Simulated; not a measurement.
# GeCl2 monolayer (1T): following an unstable mode

Aim: this structure of GeCl2 monolayer (1T) is to be tested for unstable modes, and one is followed downhill.

Calculated with an electronic-structure code; DFT LDA, scalar-relativistic, plane waves, PAW.

### Step 1. The starting structure

The cell holds 3 atoms: 1 Ge and 2 Cl. Cell: a = 3.790 Å, b = 3.790 Å, c = 29.200 Å, α = 90.0°, β = 90.0°, γ = 120.0°. Vacuum lies along c.

### Step 2. The dispersion

The cell comes from relaxations at this level that are not shown. Stability and thermal properties need the whole zone. Linear response on a 3×3×1 q mesh gives force constants as far as a supercell of that size would, and the tensors from the zone-centre run are typed in so that the long-range dipole term is interpolated apart.

Contents of input.yaml:

```yaml
crystal:
  lattice:
    - [3.790459879, 0.0, 0.0]
    - [-1.8952299395, 3.2826345472, 0.0]
    - [0.0, 0.0, 29.2]
  atoms:
    - { symbol: Ge, position: [0.0, 0.0, 0.3424657534] }
    - { symbol: Cl, position: [0.3333333333, 0.6666666667, 0.3927215436] }
    - { symbol: Cl, position: [0.6666666667, 0.3333333333, 0.2922099632] }
  periodic: [true, true, false]
kpoints:
  mp_grid: { grid: [9, 9, 1] }
hamiltonian:
  xc: lda
scf:
  occupations: { method: fixed }
output:
  eigenvalues: true
phonons:
  method: dfpt
  qmesh: [3, 3, 1]
  temperatures: { t_max: 1000, t_step: 50 }
  qpath:
    path:
      - [0.0, 0.0, 0.0]
      - [0.5, 0.0, 0.0]
      - [0.33333333, 0.33333333, 0.0]
      - [0.0, 0.0, 0.0]
    npoints: 10
  isolated: true
  non_analytic_term:
    high_frequency_dielectric_tensor: [[1.9179, 0.0, 0.0], [0.0, 1.9179, 0.0], [0.0, 0.0, 1.1468]]
    born_effective_charges:
      - { species: Ge, tensor: [[4.2283, 0.0, 0.0], [0.0, 4.2283, 0.0], [0.0, 0.0, 0.4356]] }
      - { species: Cl, tensor: [[-2.1142, 0.0, 0.0], [0.0, -2.1142, 0.0], [0.0, 0.0, -0.2178]] }
      - { species: Cl, tensor: [[-2.1142, 0.0, 0.0], [0.0, -2.1142, 0.0], [0.0, 0.0, -0.2178]] }
    source: "zone-centre run at this cell"
```

The run is started by

```console
$ dft run input.yaml --threads 8 --pin off --max-ram 14336MiB --backend cpu --events-out ev --progress --plain --runs-dir out
```

Numbers of over 12 decimals in the logs are rounded to 6 here.

What it wrote:

```text
Warning: phonons: the dynamical matrix that this run interpolates holds no multipole term above the dipole-dipole one, and a site of this crystal is no centre of inversion, so its interpolated transverse optical and acoustic branches and sound speeds can stay off near Gamma, and the density of states and the thermodynamics with them. What a run solves at a wave vector of phonons.qpoints, Gamma apart, where the deck admits one, is free of this, and under fd what a larger phonons.supercell samples
Warning: crystal.symmetry: narrowed to the stabiliser of the run's FFT grids — unitary ops 12 → 6. A phonons.method: dfpt run fills in the rows of the dynamical matrix that it does not solve by its symmetry operations, which is exact only for operations that map its FFT grids onto themselves: filled in by any other, the frequencies could depend on the order in which like atoms are typed, or, by more than the grids' own error, on where the crystal sits among the grids' points. Excluded: 6 operations. The run can therefore solve more perturbations, solve them on more k-points, or both, and cost more. [rest of the remark cut]
Engine: dft, aarch64-unknown-linux-gnu
Pseudopotentials: kind: paw
Pseudopotential: Ge, paw, valence charge 14, recommended cutoff 420 eV (normal), Ge.paw
Pseudopotential: Cl, paw, valence charge 7, recommended cutoff 420 eV (normal), Cl.paw
Functional definition: SPW92
  exchange = slater_x
  correlation = pw_c
Crystal: 3 atoms, lattice volume = 363.327 Å³
Basis set: ecut = 420 eV, 7081 PW (Γ), exchange–correlation on 54×54×400 points (8 copies of the dense FFT grid, shifted against one another)
Bands: 18, of which v1, the nominal top of the filled ones, is band 14 counted from 1 (13 counted from 0)
Symmetry: 12 space group operations
k-points: 12 of 81 (irreducible under 6 space group operations, time reversal used)
Non-local potential: Ge, projectors of the file, l = 0: 2, l = 1: 2, l = 2: 3, l = 3: 1
Non-local potential: Cl, projectors of the file, l = 0: 2, l = 1: 2, l = 2: 2
PAW form: soft (Blöchl's): semilocal exchange-correlation on the pseudo side does not see the compensation charge
PAW frozen core: Ge, regenerated for the run's functional, and the local potential with it (the file was generated under x = pbe(κ = 0.804, μ = 0.219515), c = pbe(β = 0.066725))
PAW frozen core: Cl, regenerated for the run's functional, and the local potential with it (the file was generated under x = pbe(κ = 0.804, μ = 0.219515), c = pbe(β = 0.066725))
PAW one-centre angular grid: Ge, 590 points (default); XC on 64 Gauss nodes
PAW one-centre angular grid: Cl, 110 points (default); XC on 64 Gauss nodes
Initial density: superposition of atomic densities (neutral atoms: chi_scale 0, normalization atom), corrected by the library's trained network
Initial wavefunctions: pseudopotential atomic-orbital guess
Functional: x = slater, c = lda
SCF iter   1: F=—  HF=-6305.967552 eV  |F-HF|=—  |Δ(HF+E_count)|=         —  Δρ=2.81e-3  dr2=4.37e-2  ethr=1.77e-3  ⟨swp⟩=6.2  Hψ=1265  notcnv=0  defer=18
preconditioner: auto → none  [insulator: Δε(μ)=2.404 eV  Ē_g=10.557 eV  n_scr=16 (ndim 8)  ℏωp=8.3 eV  f_vac=0.776  ε∞_Penn≈1.6]
SCF iter   2: F=—  HF=-6305.958541 eV  |F-HF|=—  |Δ(HF+E_count)|=   9.01e-3  Δρ=1.55e-3  dr2=1.33e-2  ethr=1.56e-4  ⟨swp⟩=4.4  Hψ=511  notcnv=0  defer=23
SCF iter   3: F=—  HF=-6305.955146 eV  |F-HF|=—  |Δ(HF+E_count)|=   3.40e-3  Δρ=7.40e-4  dr2=1.04e-3  ethr=4.76e-5  ⟨swp⟩=3.2  Hψ=358  notcnv=0  defer=23
SCF iter   4: F=—  HF=-6305.955163 eV  |F-HF|=—  |Δ(HF+E_count)|=   1.71e-5  Δρ=1.50e-4  dr2=8.11e-5  ethr=3.71e-6  ⟨swp⟩=2.2  Hψ=422  notcnv=0  defer=23
SCF iter   5: F=—  HF=-6305.955139 eV  |F-HF|=—  |Δ(HF+E_count)|=   2.38e-5  Δρ=4.60e-5  dr2=4.29e-6  ethr=2.90e-7  ⟨swp⟩=3.1  Hψ=438  notcnv=0  defer=23
SCF iter   6: F=—  HF=-6305.955154 eV  |F-HF|=—  |Δ(HF+E_count)|=   1.50e-5  Δρ=1.11e-5  dr2=2.53e-7  ethr=1.53e-8  ⟨swp⟩=2.2  Hψ=392  notcnv=0  defer=21
SCF iter   7: F=—  HF=-6305.955131 eV  |F-HF|=—  |Δ(HF+E_count)|=   2.32e-5  Δρ=8.68e-6  dr2=1.92e-7  ethr=9.02e-10  ⟨swp⟩=2.9  Hψ=481  notcnv=0  defer=21
SCF iter   8: F=—  HF=-6305.955131 eV  |F-HF|=—  |Δ(HF+E_count)|=   2.33e-7  Δρ=2.30e-6  dr2=1.16e-8  ethr=6.86e-10  ⟨swp⟩=2.2  Hψ=396  notcnv=0  defer=21
SCF iter   9: F=—  HF=-6305.955131 eV  |F-HF|=—  |Δ(HF+E_count)|=   1.64e-8  Δρ=2.30e-7  dr2=1.38e-10  ethr=4.15e-11  ⟨swp⟩=2.3  Hψ=397  notcnv=0  defer=21
SCF iter  10: F=-6305.955131 eV  HF=-6305.955131 eV  |F-HF|=4.09e-11  |Δ(HF+E_count)|=  5.18e-11  Δρ=1.03e-8  dr2=5.12e-13  ethr=1.00e-12  ⟨swp⟩=19.2  Hψ=2174  notcnv=0
SCF 1 converged in 10 iterations: F = -6305.955131 eV  dr2 = 5.12e-13
  greatest PAW one-centre occupation: 0.999 electrons in one spin orbital (limit 2), on the Ge atom at site 0 (counted from 0), in its partial waves of l = 2
NSCF: frozen V_eff on 12 k-points
NSCF: frozen V_eff on 25 k-points
DFPT response loops at q = (0, 0, 0) (fractional): preconditioner auto → none (the input reference at scf.mixing.eps_inf says where Resta's filter doesn't serve); β = 0.50; Broyden in place of MSR1
NSCF: frozen V_eff on 90 k-points
DFPT response loops at q = (0, 0.333333, 0) (fractional): mixed as the last ones told, above
NSCF: frozen V_eff on 90 k-points
DFPT response loops at q = (0.333333, 0.333333, 0) (fractional): mixed as the last ones told, above
SCF converged after 10 iterations
Free energy (F): -6305.955131 eV
Harris-Foulkes:  -6305.955131 eV  (|F-HF|=4.09e-11)
Internal energy: -6305.955131 eV  (E = F + TS)
E sigma→0 (E₀):  -6305.955131 eV
Fermi energy:    -6.959249 eV
--- Per-component energies (eV) ---
  E_band       = -533.566996
  E_kinetic    = 430.304484
  E_local      = -37046.407142  (includes V_loc(G=0)·N_el)
  E_nonlocal   = 474.909856
  E_hartree    = 18105.658257
  E_xc         = -285.897352
  E_vxc        = -306.229456  (∫ρ·V_xc dr)
  E_paw        = -3183.071153  (= ΣΔE_a)
  E_vpaw       = -297.461805  (= ΣTr[D̂ρ^β])
  E_aug_tail   = 0.000493  (compensation charges beyond the density's cutoff)
  E_ewald      = 15196.258116
  E_core_change = 2.289310  (= ΣΔE_core)
  E_smearing   = -0.000000  (= −TS)
  E_closure    = 0.000000  (closes the sum)
  Σ components = -6305.955131   (vs F -6305.955131, Δ=0.00e0)
--- Band table (eV; the first three rows and the last of 12) ---
  k-point 0: bands = [... 10 lower, -8.9517, -8.8567, -8.8567, -7.5642, -4.4760, -2.9220, -2.9220, -0.4797]
  k-point 1: bands = [... 10 lower, -9.1037, -8.9975, -8.7539, -7.2303, -4.0599, -3.0496, -2.7791, -0.2671]
  k-point 2: bands = [... 10 lower, -9.5699, -8.9619, -8.7583, -7.0466, -3.6495, -2.6561, -2.4757, 0.0304]
  k-point 11: bands = [... 10 lower, -10.5736, -9.0348, -9.0348, -6.9592, -2.3733, -2.3733, -1.7697, 1.5220]
--- Phonons (Γ-DFPT): 6 representative perturbations + reference (Σ response iterations 31) ---
  ASR residual: 2.648e-5 → 0.000e0 eV/Å²; symmetrization residual: 4.137e-6 eV/Å²
  The last average, over the group as it would stand without the narrowing to the FFT grids, took up to 1.553e-6 eV/Å² of the zone centre's force constants
  ASR residual per site (eV/Å²): 2.65e-5 1.04e-5 9.45e-6
  Γ frequencies (cm⁻¹): 0.00 0.00 0.00 72.07 72.07 164.74 164.74 201.65 268.19
--- Phonons (arbitrary-q DFPT): 3 irreducible q on the 3×3×1 mesh ---
  q = [0.0000, 0.0000, 0.0000] (star 1, of the zone-centre solve; hermiticity 8.72e-7, symmetrization 3.99e-12, taken by the last average 1.64e-7): -0.00 -0.00 0.00 72.07 72.07 164.74 164.74 201.65 268.19
  q = [0.0000, 0.3333, 0.0000] (star 6, 9 solved perturbations on 45 of 81 k-point pairs; hermiticity 1.69e-6, symmetrization 5.05e-10, taken by the last average 6.91e-7): 12.85 26.34 62.33 84.51 99.39 157.01 190.80 197.56 238.80
  q = [0.3333, 0.3333, 0.0000] (star 2, 6 solved perturbations in 192 linear systems a pass and spin channel, the states on 45 of 81 k-point pairs; hermiticity 1.35e-6, symmetrization 6.84e-7, taken by the last average 7.13e-7): -73.71 65.48 100.63 100.63 132.35 132.35 188.60 188.60 198.23
  sum rule: each row above includes the acoustic sum rule's correction from the zone centre's row sums; it moved no ω² by more than (0.31 cm⁻¹)²
  mesh force constants: q→R imaginary residual 0.00e0; ASR residual 2.648e-5 → 0.000e0 eV/Å²; symmetrization residual 4.441e-15 eV/Å²
  interpolated dispersion: 31 rows × 9 modes
  density of states and harmonic sums: on the 21×21×1 q-mesh, interpolated from the force constants of a 3×3×1 supercell (with the dipole–dipole term of supplied tensors)
  largest difference from the sums on the solved wave vectors: F 1.10e-1 eV, S 1.19e-4 and C_V 2.26e-5 eV/K
  zero-point energy: 0.068268 eV/cell   skipped modes (ω ≤ 0): 34, of them read as no rigid motion or as one in doubt: 31 (6.576e-1 modes/cell left out, lowest -73.98 cm⁻¹)   left out of the sums: 7.38e-2 of the cell's modes: C_V's classical limit lies that fraction below 3 k_B per atom; for a crystal, a wire or a layer, F and S can be off by more, and a phonons.interpolated_qmesh denser along its periods is the remedy for the sampling
```

Wall time 73 s (8 threads of Arm Neoverse V2, shared host); peak memory 1.4 GiB.

Numbers from this step:

- gap on the k-mesh: 2.483 eV
- sum-rule residual before enforcement: 2.65e-5 eV/Å²
- lowest frequency on the path: -74.46 cm⁻¹
- point group: -3m
- highest frequency on the path or at a solved wavevector: 268.2 cm⁻¹
- area per atom: 4.148 Å²
- highest optical mode at the zone centre (no LO-TO term): 268.2 cm⁻¹
- lowest optical zone-centre mode: 72.07 cm⁻¹
- lowest mode on the q mesh (acoustic modes at Γ apart): -73.71 cm⁻¹

Frequencies (cm⁻¹) solved at each irreducible wavevector; negative means imaginary. Frequencies by wavevector, by row:

```
q in reciprocal lattice units  star  mode 1  mode 2  mode 3  mode 4  mode 5  mode 6  mode 7  mode 8  mode 9
                        0 0 0     1       0       0       0    72.1    72.1   164.7   164.7   201.7   268.2
                   0 0.3333 0     6    12.8    26.3    62.3    84.5    99.4     157   190.8   197.6   238.8
              0.3333 0.3333 0     2   -73.7    65.5   100.6   100.6   132.3   132.3   188.6   188.6   198.2
```

Interpolated from a 3×3×1 q mesh, with the LO-TO term (at Γ the limit along the path; where Γ stands inside the path, tables give the limit on arrival). Phonon branches along the path, in cm⁻¹:

```
  point  branch 1  branch 2  branch 3  branch 4  branch 5  branch 6  branch 7  branch 8  branch 9
      Γ         0         0         0        72        72       165       165       202       268
halfway        42        49        60        73       118       157       196       215       242
      M       -74       -57        56        74       119       158       170       215       235
halfway       -71        60        69        88       114       148       173       207       219
      K       -74        66       101       101       132       132       189       189       198
halfway        42        54        79        85       116       140       193       212       230
      Γ         0         0         0        72        72       165       165       202       268
```

The phonon branches as a text plot (rows in cm⁻¹):

```
    261 |*****                                             ******
    247 |     ********                                   **
    233 |   ******    ************                  *********
    218 |         **      ***********          *******
    204 |*******    ******        *************   **     ********
    190 |       ********                *****************
    175 |               ****************
    161 |*************************                         ******
    147 |     **                  ****              *******
    133 |       **                    **************  ***
    118 |         **    ************* **   ****     **
    104 |           ****            ****************
     90 |           **             * ***   ****     **
     75 |*******  **  ***************          ******************
     61 |       ************************************  ***
     47 |     ********            *                 *******
     33 |   ****    **                                   ****
     18 | ****                  **                **       *****
      4 |***          **                                        *
    -10 |
    -25 |             **
    -39 |               **     *               ***
    -53 |               *******
    -67 |                 *********************
         Γ                   M           K                      Γ
```

Symmetry leaves 3 wavevectors to solve. The lowest mode among them, the acoustic zeros apart, lies at q = (0.333, 0.333, 0) and is imaginary, 73.7i cm⁻¹, so the energy falls along it.

### Step 3. The mode frozen in, largest atomic shift 0 Å

The mode followed lies at q = (0.333, 0.333, 0) with frequency 73.7i cm⁻¹, the softest among the wavevectors solved. At small amplitude the distorted cell has space group no. 147 by a symmetry search on the positions. The undistorted cell that holds it gives the zero of energy on the same k mesh.

System of this step: GeCl2 monolayer (1T). The cell holds 9 atoms: 3 Ge and 6 Cl. Its edges and angles: a = 6.565 Å, b = 6.565 Å, c = 29.200 Å, α = 90.0°, β = 90.0°, γ = 60.0°. It derives from GeCl2. Vacuum lies along c.

Contents of input.yaml:

```yaml
crystal:
  lattice:
    - [-5.6856898185, -3.2826345472, 0.0]
    - [-5.6856898184, 3.2826345472, 0.0]
    - [0.0, 0.0, -29.2]
  atoms:
    - { symbol: Ge, position: [0.6666666667, 0.6666666667, 0.6575342466] }
    - { symbol: Ge, position: [0.3333333333, 0.3333333333, 0.6575342466] }
    - { symbol: Ge, position: [1.0, 1.0, 0.6575342466] }
    - { symbol: Cl, position: [0.3333333333, 1.0, 0.6072784564] }
    - { symbol: Cl, position: [0.0, 0.6666666667, 0.6072784564] }
    - { symbol: Cl, position: [0.6666666667, 0.3333333333, 0.6072784564] }
    - { symbol: Cl, position: [0.3333333333, 0.6666666667, 0.7077900368] }
    - { symbol: Cl, position: [0.0, 0.3333333333, 0.7077900368] }
    - { symbol: Cl, position: [0.6666666667, 1.0, 0.7077900368] }
  periodic: [true, true, false]
kpoints:
  mp_grid: { grid: [6, 6, 1] }
hamiltonian:
  xc: lda
scf:
  occupations: { method: gaussian, width: 0.02 }
output:
  forces: true
  stress: true
  eigenvalues: true
```

What it wrote:

```text
[...]
Crystal: 9 atoms, lattice volume = 1089.980 Å³
Basis set: ecut = 420 eV, 21085 PW (Γ)
Bands: 51, of which v1, the nominal top of the filled ones, is band 42 counted from 1 (41 counted from 0)
Symmetry: 36 space group operations
[...]
k-points: 7 of 36
[...]
k-point 0: bands = [... 38 lower, -8.8567, -7.5642, -6.9593, -6.9593, -4.4760, -2.9221, -2.9220, -2.3733, ... 5 higher]
  k-point 1: bands = [... 38 lower, -8.8414, -7.2869, -7.0483, -6.9858, -4.1423, -3.0464, -2.8064, -2.5679, ... 5 higher]
  k-point 2: bands = [... 38 lower, -8.8262, -7.3632, -7.0117, -6.9964, -3.5277, -3.1186, -3.0901, -2.7148, ... 5 higher]
  k-point 6: bands = [... 38 lower, -8.8286, -7.2901, -7.2901, -7.2901, -3.4967, -3.4967, -3.4967, -2.2304, ... 5 higher]
[key lines of the parts left out:]
SCF converged after 7 iterations
Free energy (F): -18917.865580 eV
Fermi energy:    -5.717566 eV
P = ½ c Tr σ = -0.0012 N/m
```

Run time: 2.7 s. Hardware: 8 threads; peak memory 2.1 GiB; 19 s of CPU time.

Numbers from this step:

```
energy from the undistorted cell : 0 meV/atom
```

### Step 4. The mode frozen in, largest atomic shift 0.22 Å

The atoms are moved along the unstable eigenvector, the largest shift by 0.22 Å, with the cell fixed.

Contents of input.yaml:

```yaml
crystal:
  lattice:
    - [-5.6856898185, -3.2826345472, 0.0]
    - [-5.6856898184, 3.2826345472, 0.0]
    - [0.0, 0.0, -29.2]
  atoms:
    - { symbol: Ge, position: [0.6666666667, 0.6666664418, 0.6590937351] }
    - { symbol: Ge, position: [0.3333333333, 0.3333333333, 0.6575342469] }
    - { symbol: Ge, position: [1.0, 1.0000002248, 0.6559748144] }
    - { symbol: Cl, position: [0.2946396995, 1.019346812, 0.6072784564] }
    - { symbol: Cl, position: [0.0193461102, 0.6860132144, 0.6072784612] }
    - { symbol: Cl, position: [0.6860127867, 0.2946406754, 0.6072784515] }
    - { symbol: Cl, position: [0.3720269672, 0.6473198448, 0.7077900368] }
    - { symbol: Cl, position: [-0.0193461102, 0.3720259913, 0.7077900417] }
    - { symbol: Cl, position: [0.6473205466, 0.9806534621, 0.707790032] }
  periodic: [true, true, false]
kpoints:
  mp_grid: { grid: [6, 6, 1] }
hamiltonian:
  xc: lda
scf:
  occupations: { method: gaussian, width: 0.02 }
output:
  forces: true
  stress: true
  eigenvalues: true
```

What it wrote:

```text
[...]
k-point 0: bands = [... 38 lower, -8.7368, -7.4842, -6.9764, -6.9634, -4.2407, -2.7868, -2.7868, -2.3055, ... 5 higher]
  k-point 1: bands = [... 38 lower, -8.7124, -7.2258, -7.0368, -6.9798, -3.9357, -2.9191, -2.7080, -2.4372, ... 5 higher]
  k-point 2: bands = [... 38 lower, -8.6954, -7.3585, -6.9867, -6.9228, -3.3758, -3.0173, -2.9222, -2.5929, ... 5 higher]
  k-point 7: bands = [... 38 lower, -8.7462, -7.2664, -7.2080, -7.2080, -3.4022, -3.3148, -3.3148, -2.1750, ... 5 higher]
[key lines of the parts left out:]
SCF converged after 7 iterations
Free energy (F): -18917.917694 eV
Fermi energy:    -5.578936 eV
P = ½ c Tr σ = 0.5694 N/m
```

Elapsed: 3.1 s, on 8 threads; peak memory 2.4 GiB.

This step gave:

```yaml
gap_on_the_k_mesh: 2.677 eV
energy_from_the_undistorted_cell: -5.79 meV/atom
```

The energy, extrapolated to zero smearing, is -5.79 meV/atom against the undistorted cell.

### Step 5. Energy along the mode, all amplitudes (two of the runs are shown above)

An imaginary frequency means negative curvature, so the energy should fall and then rise again as anharmonic terms take over.

Numbers from this step:

```yaml
depth_at_the_lowest_point_sampled: 5.79 meV/atom
largest_atomic_shift_at_that_point: 0.22 Å
```

The energy from the parent by largest atomic shift:

```
largest atomic shift (Å)  energy from the parent (meV/atom)
                   0.000                                  0
                   0.040                             -0.382
                   0.080                              -1.45
                   0.140                              -3.75
                   0.220                              -5.79
                   0.320                              0.513
                   0.450                               43.1
```

Displacement at unit largest shift by atom:

```
atom  x (Å)  y (Å)  z (Å)  size
 Ge1   0.00   0.00  -0.21  0.21
 Ge2   0.00   0.00   0.00  0.00
 Ge3   0.00   0.00   0.21  0.21
 Cl4   0.50   0.87   0.00  1.00
 Cl5  -1.00   0.00   0.00  1.00
 Cl6   0.50  -0.87   0.00  1.00
 Cl7  -0.50  -0.87   0.00  1.00
 Cl8  -0.50   0.87   0.00  1.00
 Cl9   1.00   0.00   0.00  1.00
```

The lowest of the steps tried is at 0.22 Å, 5.79 meV/atom below the parent; the bottom of the well need not coincide with a step.

(Part 1 of 2 ends here.)

[Logs are printed without paths, hosts, clocks, repeated set-up lines and the standing remarks that a program may print on its own settings, such as how far it seeks lower states.]

[Hosts, paths, dates, database ids (printed as entryN), source tags and the programs' standing remarks are cut or masked in the printed files.]
